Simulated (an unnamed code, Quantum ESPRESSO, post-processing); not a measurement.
# Calculated records

```
! title: Pd chain with one bond drawn out by 0.6 Å: ballistic transmission
! method: plane-wave DFT, PBE, GBRV ultrasoft pseudopotentials (and 3 further levels or steps)
! program: Quantum ESPRESSO 7.5, the unnamed code and post-processing
! settings of one run: cutoff 34 Ry, smearing, Marzari-Vanderbilt smearing, smearing width 0.01 Ry, SCF threshold 1.00e-7 Ry, gbrv-pbe-1.5 potentials, 1×1×3 k-mesh, mpi ranks 4, pools 1, omp threads 1
! notes: The program’s warnings: large negative density. pwcond’s lead, cut out of the junction cell, has fewer channels than the unnamed code’s near -1 eV, so its T is in doubt there. The geometry is as built, not relaxed, and the leads are short. The chain ran without spin polarisation; chains of d metals can be magnetic.
! conductance from T at the Fermi level, a cell (G₀ = 2e²/h): 3.13 G₀
! lead channels per spin: 4.00
! the same conductance by the unnamed code: 2.76 G₀
CELL_PARAMETERS angstrom
7.50000 0.00000 0.00000
0.00000 7.50000 0.00000
0.00000 0.00000 35.60000
ATOMIC_POSITIONS crystal
Pd 0.50000 0.50000 0.00000
Pd 0.50000 0.50000 0.07022
Pd 0.50000 0.50000 0.14045
Pd 0.50000 0.50000 0.21067
Pd 0.50000 0.50000 0.28090
Pd 0.50000 0.50000 0.35112
Pd 0.50000 0.50000 0.42135
Pd 0.50000 0.50000 0.50843
Pd 0.50000 0.50000 0.57865
Pd 0.50000 0.50000 0.64888
Pd 0.50000 0.50000 0.71910
Pd 0.50000 0.50000 0.78933
Pd 0.50000 0.50000 0.85955
Pd 0.50000 0.50000 0.92978
```

Wall times in the study that this comes from, which may hold more runs than are used here (PBE, Pd, 14 atoms), on shared hosts:

| program | run | k-mesh | cutoff | hardware | wall time |
| --- | --- | --- | --- | --- | --- |
| unnamed code | SCF and transmission | 1×1×4 | 420 eV | 4 threads of Arm Neoverse V1 | 59 s |

Each time is that of one step. Some steps read the files of earlier runs, which need not all be listed here.

[Logs are printed without paths, hosts, clocks, repeated set-up lines and the standing remarks that a program may print on its own settings, such as how far it seeks lower states.]

[Hosts, paths, dates, database ids (printed as entryN), source tags and the programs' standing remarks are cut or masked in the printed files.]

[Maps of the electrostatic potential energy from the unnamed code leave out the sawtooth potential of an applied field or a dipole correction, so their vacuum need not be flat; planar profiles and work functions include it.]
